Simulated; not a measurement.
**HfS2 monolayer (1T): modes against biaxial strain in the plane of the sheet**

Wanted: the shifts of the zone-centre modes of HfS2 monolayer (1T) with strain.

Program: an electronic-structure code. Level of theory: DFT PBE, scalar-relativistic, plane waves, PAW; PAW set soft_1. Results are calculated unless marked as measured.

## Step 1: Starting point

The cell holds 3 atoms: 1 Hf and 2 S. Its edges and angles: a = 3.590 Å, b = 3.590 Å, c = 29.504 Å, α = 90.0°, β = 90.0°, γ = 120.0°. Vacuum lies along c. The height across the vacuum is the one that the program set for its solve, not the one typed.

## Step 2: Relaxation

The cell and atoms are relaxed, since residual forces and stress would shift the frequencies. The program lengthens the typed cell of 20.0 Å along the normal to 29.5 Å, as its cut-off of the electrostatics needs, and moves no atom.

Contents of input.yaml:

```yaml
crystal:
  lattice:
    - [3.59, 0.0, 0.0]
    - [-1.795, 3.10903, 0.0]
    - [0.0, 0.0, 20.0]
  atoms:
    - { symbol: Hf, position: [0.0, 0.0, 0.5] }
    - { symbol: S, position: [0.333333, 0.666667, 0.5713] }
    - { symbol: S, position: [0.666667, 0.333333, 0.4287] }
  periodic: [true, true, false]
kpoints:
  mp_grid: { grid: [9, 9, 1] }
hamiltonian:
  xc: pbe
  pseudopotentials: { kind: paw, paw: { folder: soft_1 } }
scf:
  occupations: { method: gaussian, width: 0.02 }
output:
  forces: true
  stress: true
  eigenvalues: true
relax:
  adjacent_minimum: "off"
  f_tol: 0.005
  max_steps: 80
  cell: { stress_2d_tol: 0.02 }
```

The run is started by

```bash
$ dft run input.yaml --threads 4 --pin off --max-ram 16384MiB --backend cpu --events-out ev --progress --plain --runs-dir out
```

Numbers of over 12 decimals in the logs are rounded to 6 here.

The log of the run:

```text
Warning: crystal.periodic: the lattice vector that does not repeat stood 0.000° off the slab's normal, 20.000 Å along it as the deck builds it. The run solves the slab on a vector along the normal, 29.504 Å long, with every atom where it was (on the deck's vector they left 17.15 Å outside them, and the widest stretch free of ions among them is 1.43 Å). A fractional position that the run reports is one of the run's ce [...]
Warning: the atoms were moved onto the symmetric positions of the space group found under crystal.symmetry.tolerance 1.0e-5 (fractional; no operation is sought that the atoms, as they stand in a round, miss by more than twice it, and no atom is moved by as much as it), and the run uses the moved positions. Before a round's move an operation carried an atom to 3.59e-6 Å from where it should land, the largest such dist [...]
crystal.periodic: the lattice vector that does not repeat stood 0.000° off the slab's normal, 20.000 Å along it as the deck builds it. The run solves the slab on a vector along the normal, 29.504 Å long, with every atom where it was (on the deck's vector they left 17.15 Å outside them, and the widest stretch free of ions among them is 1.43 Å). A fractional position that the run reports is one of the run's cell, which [...]
Engine: dft, aarch64-unknown-linux-gnu
Pseudopotentials: kind: paw
Pseudopotential: Hf, paw, valence charge 26, recommended cutoff 420 eV (normal), soft_1/Hf.paw
Pseudopotential: S, paw, valence charge 6, recommended cutoff 420 eV (normal), soft_1/S.paw
Functional definition: PBE
  parameter kappa = 0.804
  parameter beta = 0.066725
  exchange = pbe_x(kappa = kappa, mu = beta*pi^2/3)
  correlation = pbe_c(beta = beta)
Crystal: 3 atoms, lattice volume = 329.306 Å³
Basis set: ecut = 420 eV, 6321 PW (Γ), exchange–correlation on 48×48×400 points (8 copies of the dense FFT grid, shifted against one another)
Bands: 23, of which v1, the nominal top of the filled ones, is band 19 counted from 1 (18 counted from 0)
Symmetry: 12 space group operations
Space group: P-3m1 (ITA 164), of the structure as read, at distance tolerance 6.9e-5 Å
k-points: 12 of 81
Non-local potential: Hf, projectors of the file, l = 0: 3, l = 1: 2, l = 2: 2, l = 3: 3
Non-local potential: S, projectors of the file, l = 0: 2, l = 1: 2, l = 2: 1
PAW form: soft (Blöchl's): semilocal exchange-correlation on the pseudo side does not see the compensation charge
PAW one-centre angular grid: Hf, 590 points (default); XC on 64 Gauss nodes
PAW one-centre angular grid: S, 110 points (default); XC on 64 Gauss nodes
Initial density: superposition of atomic densities (neutral atoms: chi_scale 0, normalization atom)
Initial wavefunctions: pseudopotential atomic-orbital guess
Functional: x = pbe(κ = 0.804, μ = 0.219515), c = pbe(β = 0.066725)
SCF iter   1: F=—  HF=-17531.866262 eV  |F-HF|=—  |Δ(HF+E_count)|=         —  Δρ=2.38e-2  dr2=2.87e0  ethr=3.10e-3  ⟨swp⟩=16.8  Hψ=2365  notcnv=0
preconditioner: auto → none  [insulator: Δε(μ)=2.166 eV  Ē_g=11.593 eV  σ=0.020 eV  W_gap=1.00  n_scr=16 (ndim 8)  ℏωp=11.2 eV  f_vac=0.774  D(μ)=0.00/eV (n_scr^D=0)  ε∞_Penn≈1.9]
SCF iter   2: F=—  HF=-17531.145146 eV  |F-HF|=—  |Δ(HF+E_count)|=   7.21e-1  Δρ=1.16e-2  dr2=7.08e-1  ethr=3.10e-3  ⟨swp⟩=4.2  Hψ=824  notcnv=0
SCF iter   3: F=—  HF=-17531.037985 eV  |F-HF|=—  |Δ(HF+E_count)|=   1.07e-1  Δρ=5.93e-3  dr2=2.31e-1  ethr=1.86e-3  ⟨swp⟩=5.2  Hψ=838  notcnv=0
SCF iter   4: F=—  HF=-17530.997923 eV  |F-HF|=—  |Δ(HF+E_count)|=   4.01e-2  Δρ=2.98e-3  dr2=2.47e-2  ethr=6.08e-4  ⟨swp⟩=3.7  Hψ=529  notcnv=0
SCF iter   5: F=—  HF=-17530.999839 eV  |F-HF|=—  |Δ(HF+E_count)|=   1.92e-3  Δρ=1.08e-3  dr2=2.09e-3  ethr=6.50e-5  ⟨swp⟩=3.6  Hψ=660  notcnv=0
SCF iter   6: F=—  HF=-17530.998989 eV  |F-HF|=—  |Δ(HF+E_count)|=   8.50e-4  Δρ=2.97e-4  dr2=3.07e-4  ethr=5.50e-6  ⟨swp⟩=3.5  Hψ=733  notcnv=0
SCF iter   7: F=—  HF=-17530.998980 eV  |F-HF|=—  |Δ(HF+E_count)|=   8.99e-6  Δρ=1.59e-4  dr2=1.84e-4  ethr=8.08e-7  ⟨swp⟩=3.1  Hψ=624  notcnv=0
SCF iter   8: F=—  HF=-17530.998941 eV  |F-HF|=—  |Δ(HF+E_count)|=   3.91e-5  Δρ=8.00e-5  dr2=4.27e-5  ethr=4.84e-7  ⟨swp⟩=2.6  Hψ=441  notcnv=0
SCF iter   9: F=—  HF=-17530.998876 eV  |F-HF|=—  |Δ(HF+E_count)|=   6.53e-5  Δρ=7.90e-6  dr2=6.32e-7  ethr=1.12e-7  ⟨swp⟩=3.4  Hψ=593  notcnv=0
SCF iter  10: F=-17530.998875 eV  HF=-17530.998875 eV  |F-HF|=1.67e-8  |Δ(HF+E_count)|=   2.83e-7  Δρ=1.48e-6  dr2=1.99e-8  ethr=2.63e-10  ⟨swp⟩=12.1  Hψ=1981  notcnv=0
SCF 1 converged in 10 iterations: F = -17530.998875 eV  dr2 = 1.99e-8
  greatest PAW one-centre occupation: 0.999 electrons in one spin orbital (limit 2), on the Hf atom at site 0 (counted from 0), in its partial waves of l = 0
relax step   1: F+E_penalty+E_count = -17530.99887531 eV  Δ(F+E_penalty+E_count) = +0.000e0 eV  max|allowed force component| = 6.066e-1 eV/Å  Δτ_max = 0.0000 Å  P = +3.167 N/m  Ω = 329.306 Å³  fix = [c, alpha, beta]  reactions: c +0.000 N/m  (10 SCF iters, dr2 threshold 1.00e-7 eV, accepted)
Crystal: 3 atoms, lattice volume = 337.928 Å³
Basis set: ecut = 420 eV, 6507 PW (Γ), exchange–correlation on 48×48×400 points (8 copies of the dense FFT grid, shifted against one another)
Initial density: handed on by an earlier stage of this run
Initial wavefunctions: those handed on with the density
iter 1 solved again at ethr=2.45e-4 eV; its pass at ethr=3.10e-3 eV (dr2=9.32e-2 eV) is discarded
SCF iter   1: F=—  HF=-17531.049456 eV  |F-HF|=—  |Δ(HF+E_count)|=         —  Δρ=2.41e-3  dr2=9.02e-2  ethr=2.45e-4  ⟨swp⟩=2.0  Hψ=2255  notcnv=0
preconditioner: auto → none  [insulator: Δε(μ)=1.249 eV  Ē_g=11.655 eV  σ=0.020 eV  W_gap=1.00  n_scr=16 (ndim 8)  ℏωp=11.1 eV  f_vac=0.779  D(μ)=0.00/eV (n_scr^D=0)  ε∞_Penn≈1.9]
SCF iter   2: F=—  HF=-17531.056421 eV  |F-HF|=—  |Δ(HF+E_count)|=   6.96e-3  Δρ=2.97e-3  dr2=1.29e-1  ethr=2.37e-4  ⟨swp⟩=5.3  Hψ=763  notcnv=0
SCF iter   3: F=—  HF=-17531.030037 eV  |F-HF|=—  |Δ(HF+E_count)|=   2.64e-2  Δρ=5.76e-4  dr2=2.52e-3  ethr=2.37e-4  ⟨swp⟩=3.8  Hψ=481  notcnv=0
SCF iter   4: F=—  HF=-17531.030021 eV  |F-HF|=—  |Δ(HF+E_count)|=   1.64e-5  Δρ=2.21e-4  dr2=1.74e-4  ethr=6.63e-6  ⟨swp⟩=3.3  Hψ=693  notcnv=0
SCF iter   5: F=—  HF=-17531.029936 eV  |F-HF|=—  |Δ(HF+E_count)|=   8.48e-5  Δρ=8.24e-5  dr2=1.72e-5  ethr=4.58e-7  ⟨swp⟩=2.9  Hψ=598  notcnv=0
SCF iter   6: F=—  HF=-17531.029937 eV  |F-HF|=—  |Δ(HF+E_count)|=   9.07e-7  Δρ=3.71e-5  dr2=2.54e-6  ethr=4.54e-8  ⟨swp⟩=3.1  Hψ=612  notcnv=0
SCF iter   7: F=-17531.029937 eV  HF=-17531.029937 eV  |F-HF|=5.94e-9  |Δ(HF+E_count)|=   2.17e-7  Δρ=5.28e-6  dr2=4.17e-8  ethr=7.89e-10  ⟨swp⟩=9.5  Hψ=2073  notcnv=0
the search or the solves at the SCF's close seem to have found levels that the self-consistency loop had missed (the run counts 1). By its estimate they hold under 1e-12 electrons; where the run keeps them, the occupations were computed again with them
SCF 2 converged in 7 iterations: F = -17531.029937 eV  dr2 = 4.17e-8
relax step   2: F+E_penalty+E_count = -17531.02993716 eV  Δ(F+E_penalty+E_count) = -3.106e-2 eV  max|allowed force component| = 4.366e-1 eV/Å  Δτ_max = 0.0649 Å  P = -0.561 N/m  Ω = 337.928 Å³  energy of the carried Pulay correction = -3.887e-4 eV  fix = [c, alpha, beta]  reactions: c -0.000 N/m  (7 SCF iters, dr2 threshold 3.00e-7 eV, accepted)
Crystal: 3 atoms, lattice volume = 341.600 Å³
Basis set: ecut = 420 eV, 6567 PW (Γ), exchange–correlation on 48×48×400 points (8 copies of the dense FFT grid, shifted against one another)
iter 1 solved again at ethr=2.45e-5 eV; its pass at ethr=3.10e-3 eV (dr2=9.30e-3 eV) is discarded
SCF iter   1: F=—  HF=-17531.049714 eV  |F-HF|=—  |Δ(HF+E_count)|=         —  Δρ=1.03e-3  dr2=9.98e-3  ethr=2.45e-5  ⟨swp⟩=3.2  Hψ=2345  notcnv=0
preconditioner: auto → none  [insulator: Δε(μ)=1.310 eV  Ē_g=11.672 eV  σ=0.020 eV  W_gap=1.00  n_scr=16 (ndim 8)  ℏωp=11.0 eV  f_vac=0.783  D(μ)=0.00/eV (n_scr^D=0)  ε∞_Penn≈1.9]
SCF iter   2: F=—  HF=-17531.049633 eV  |F-HF|=—  |Δ(HF+E_count)|=   8.09e-5  Δρ=8.81e-4  dr2=1.03e-2  ethr=2.45e-5  ⟨swp⟩=4.6  Hψ=728  notcnv=0
SCF iter   3: F=—  HF=-17531.047477 eV  |F-HF|=—  |Δ(HF+E_count)|=   2.16e-3  Δρ=3.18e-4  dr2=3.23e-4  ethr=2.45e-5  ⟨swp⟩=3.6  Hψ=476  notcnv=0
SCF iter   4: F=—  HF=-17531.047441 eV  |F-HF|=—  |Δ(HF+E_count)|=   3.60e-5  Δρ=8.15e-5  dr2=1.94e-5  ethr=8.49e-7  ⟨swp⟩=3.8  Hψ=660  notcnv=0
SCF iter   5: F=—  HF=-17531.047375 eV  |F-HF|=—  |Δ(HF+E_count)|=   6.64e-5  Δρ=2.72e-5  dr2=1.42e-6  ethr=5.10e-8  ⟨swp⟩=3.2  Hψ=594  notcnv=0
SCF iter   6: F=-17531.047375 eV  HF=-17531.047375 eV  |F-HF|=1.33e-7  |Δ(HF+E_count)|=   1.36e-7  Δρ=8.64e-6  dr2=1.25e-7  ethr=7.89e-10  ⟨swp⟩=12.2  Hψ=1935  notcnv=0
SCF 3 converged in 6 iterations: F = -17531.047375 eV  dr2 = 1.25e-7
relax step   3: F+E_penalty+E_count = -17531.04737458 eV  Δ(F+E_penalty+E_count) = -1.744e-2 eV  max|allowed force component| = 8.662e-3 eV/Å  Δτ_max = 0.0458 Å  P = -0.139 N/m  Ω = 341.600 Å³  energy of the carried Pulay correction = -5.513e-4 eV  fix = [c, alpha, beta]  reactions: c -0.000 N/m  (6 SCF iters, dr2 threshold 3.00e-7 eV, accepted)
[...]
relax step   4: F+E_penalty+E_count = -17531.04752023 eV  Δ(F+E_penalty+E_count) = -1.456e-4 eV  max|allowed force component| = 6.319e-4 eV/Å  Δτ_max = 0.0011 Å  P = -0.017 N/m  Ω = 340.853 Å³  energy of the carried Pulay correction = -5.184e-4 eV  fix = [c, alpha, beta]  reactions: c -0.000 N/m  (5 SCF iters, dr2 threshold 2.91e-8 eV, accepted)
Basis set: ecut = 420 eV, 6555 PW (Γ), exchange–correlation on 50×50×400 points (8 copies of the dense FFT grid, shifted against one another)
Initial wavefunctions: pseudopotential atomic-orbital guess (no wavefunctions were taken with the density)
iter 1 solved again at ethr=8.01e-7 eV; its pass at ethr=3.10e-3 eV (dr2=3.05e-4 eV) is discarded
SCF iter   1: F=—  HF=-17531.045868 eV  |F-HF|=—  |Δ(HF+E_count)|=         —  Δρ=1.08e-4  dr2=9.58e-7  ethr=8.01e-7  ⟨swp⟩=5.2  Hψ=3416  notcnv=0
preconditioner: auto → none  [insulator: Δε(μ)=1.327 eV  Ē_g=11.677 eV  σ=0.020 eV  W_gap=1.00  n_scr=16 (ndim 8)  ℏωp=11.0 eV  f_vac=0.782  D(μ)=0.00/eV (n_scr^D=0)  ε∞_Penn≈1.9]
SCF iter   2: F=—  HF=-17531.047277 eV  |F-HF|=—  |Δ(HF+E_count)|=   1.41e-3  Δρ=5.49e-5  dr2=6.28e-7  ethr=2.52e-9  ⟨swp⟩=4.3  Hψ=838  notcnv=0
SCF iter   3: F=—  HF=-17531.047756 eV  |F-HF|=—  |Δ(HF+E_count)|=   4.79e-4  Δρ=2.87e-5  dr2=4.70e-7  ethr=1.65e-9  ⟨swp⟩=3.1  Hψ=568  notcnv=0
SCF iter   4: F=—  HF=-17531.047927 eV  |F-HF|=—  |Δ(HF+E_count)|=   1.71e-4  Δρ=1.56e-5  dr2=4.29e-8  ethr=1.24e-9  ⟨swp⟩=3.8  Hψ=602  notcnv=0
SCF iter   5: F=—  HF=-17531.048036 eV  |F-HF|=—  |Δ(HF+E_count)|=   1.09e-4  Δρ=2.97e-6  dr2=1.36e-9  ethr=1.13e-10  ⟨swp⟩=3.7  Hψ=551  notcnv=0
SCF iter   6: F=—  HF=-17531.048047 eV  |F-HF|=—  |Δ(HF+E_count)|=   1.08e-5  Δρ=2.57e-7  dr2=9.48e-11  ethr=3.57e-12  ⟨swp⟩=4.2  Hψ=659  notcnv=0
SCF iter   7: F=—  HF=-17531.048047 eV  |F-HF|=—  |Δ(HF+E_count)|=   1.99e-7  Δρ=6.91e-8  dr2=9.84e-12  ethr=1.00e-12  ⟨swp⟩=2.6  Hψ=390  notcnv=0
SCF iter   8: F=-17531.048048 eV  HF=-17531.048048 eV  |F-HF|=4.15e-10  |Δ(HF+E_count)|=   2.53e-8  Δρ=1.26e-8  dr2=6.08e-13  ethr=1.00e-12  ⟨swp⟩=12.8  Hψ=2063  notcnv=0
SCF 5 converged in 8 iterations: F = -17531.048048 eV  dr2 = 6.08e-13
relax step   5: F+E_penalty+E_count = -17531.04804751 eV  Δ(F+E_penalty+E_count) = -5.273e-4 eV  max|allowed force component| = 1.124e-3 eV/Å  Δτ_max = 0.0000 Å  P = -0.015 N/m  Ω = 340.853 Å³  fix = [c, alpha, beta]  reactions: c -0.000 N/m  stress off target by 1.50e-2 N/m on what of the cell is left free  SCF on the basis re-selected at this cell (its energy is not comparable with the rows above)  (8 SCF iters)
basis re-selected at this cell: Δ(F+E_penalty+E_count) = -5.273e-4 eV, ΔP = +0.002 N/m vs the last step (what re-selecting the basis moved, of the pressure what is left beyond the Pulay correction that the steps carried, after the strain that the cell walked since its last selection, with what the two solves' SCF thresholds leave and, on support functions, any second-order correction that the steps lacked; it is no measure of the basis error at this ecutwfc). The dense FFT grid was sized anew with the basis: this SCF ran on 25×25×200 points, the steps before it on 24×24×200, so part of this shift can come from that change (see relax.cell in the input reference). [rest of the remark cut]
SCF converged after 8 iterations
Free energy (F): -17531.048048 eV
Harris-Foulkes:  -17531.048048 eV  (|F-HF|=4.15e-10)
Internal energy: -17531.048048 eV  (E = F + TS)
E sigma→0 (E₀):  -17531.048048 eV
Fermi energy:    -5.742610 eV
--- Per-component energies (eV) ---
  E_band       = -791.698419
  E_kinetic    = 614.905126
  E_local      = -78710.691551  (includes V_loc(G=0)·N_el)
  E_nonlocal   = 129.907630
  E_hartree    = 38835.723798
  E_xc         = -443.413700
  E_vxc        = -418.881186  (∫ρ·V_xc dr)
  E_paw        = -8914.583983  (= ΣΔE_a)
  E_vpaw       = -78.386265  (= ΣTr[D̂ρ^β])
  E_aug_tail   = 0.000080  (compensation charges beyond the density's cutoff)
  E_ewald      = 30957.104552
  E_smearing   = -0.000000  (= −TS)
  E_closure    = 0.000000  (closes the sum)
  Σ components = -17531.048048   (vs F -17531.048048, Δ=0.00e0)
--- Forces (eV/Å), atoms counted from 1 ---
  atom   1  Hf     0.00000000     0.00000000     0.00000000
  atom   2  S      0.00000000    -0.00000000    -0.00112396
  atom   3  S      0.00000000     0.00000000     0.00112396
  max |Σ_I F_I| component: 2.17e-19 eV/Å
--- 2D stress c σ (N/m, compression-positive) ---
       -0.015008       0.000000      -0.000000
       -0.000000      -0.015008      -0.000000
       -0.000000      -0.000000      -0.000000
  P = ½ c Tr σ = -0.0150 N/m
--- Band table (eV; the first three rows and the last of 12) ---
  k-point 0: bands = [... 15 lower, -9.0045, -7.2325, -6.4062, -6.4062, -4.3335, -4.3335, -3.5885, -1.0937]
  k-point 1: bands = [... 15 lower, -8.9325, -7.2160, -6.9804, -6.7219, -4.3321, -3.9302, -3.3200, -1.3227]
  k-point 2: bands = [... 15 lower, -8.7861, -8.5031, -7.1994, -6.8467, -4.6212, -3.2362, -2.8333, -1.4908]
  k-point 11: bands = [... 15 lower, -9.7740, -8.2144, -8.2144, -8.1462, -3.6243, -2.7810, -2.7810, -0.5028]
--- Relaxed structure (4 steps of the walk, 4 accepted, 1 SCFs on fresh bases) ---
  F+E_penalty+E_count = -17531.04804751 eV   max|allowed force component| = 1.124e-3 eV/Å   (the final SCF, on the basis selected at the relaxed cell)
  cell:  # Å, volume = 340.8534 Å³
    - [3.652398, 0.0, 0]
    - [-1.826199, 3.163069, 0]
    - [0, 0, 29.504]
  atoms:
    - { symbol: Hf, position: [0, 0, 0.338937] }
    - { symbol: S, position: [0.333333, 0.666667, 0.387955] }
    - { symbol: S, position: [0.666667, 0.333333, 0.289919] }
```

Run time: 7.9 s. Hardware: 4 threads of Arm Neoverse V2, shared host; peak memory 0.66 GiB.

Relaxation path:

```tsv
step	energy less that of the first step (eV)	largest force component (eV/Å)	volume (Å³)
1	0.0000	0.6066	329.31
2	-0.0311	0.4366	337.93
3	-0.0485	0.0087	341.60
4	-0.0486	0.0006	340.85
5*	-0.0492	0.0011	340.85
```

Relaxation steps marked * repeat the geometry before them on a plane-wave basis chosen anew for their cell, so energy and pressure can jump there.

The run keeps the 12 symmetry operations that it works with, so distortions that break them were not tested.

```tsv
cell as run	before	after	change
a (Å)	3.590	3.652	+1.7 %
b (Å)	3.590	3.652	+1.7 %
```

The atoms that moved most (Å, along periodic axes as changes of fractional coordinates times the final cell, across vacuum about the mean position):

```tsv
atom	dx	dy	dz	length
S3	0.000	0.000	-0.020	0.020
S2	0.000	0.000	0.020	0.020
```

Final coordinates:

```xyz
3
Lattice="3.6524 0.0000 0.0000 -1.8262 3.1631 0.0000 0.0000 0.0000 29.5040" Properties=species:S:1:pos:R:3
Hf    0.0000    0.0000   10.0000
S     0.0000    2.1087   11.4462
S     1.8262    1.0544    8.5538
```

This step gave:

| Property | Result |
| --- | --- |
| gap on the k-mesh | 1.328 eV |
| area per atom | 3.851 Å² |

The relaxation ends with a largest force component of 0.0011 eV/Å.

(Part 1 of 3 ends here.)

[Logs are printed without paths, hosts, clocks, repeated set-up lines and the standing remarks that a program may print on its own settings, such as how far it seeks lower states.]

[Hosts, paths, dates, database ids (printed as entryN), source tags and the programs' standing remarks are cut or masked in the printed files.]
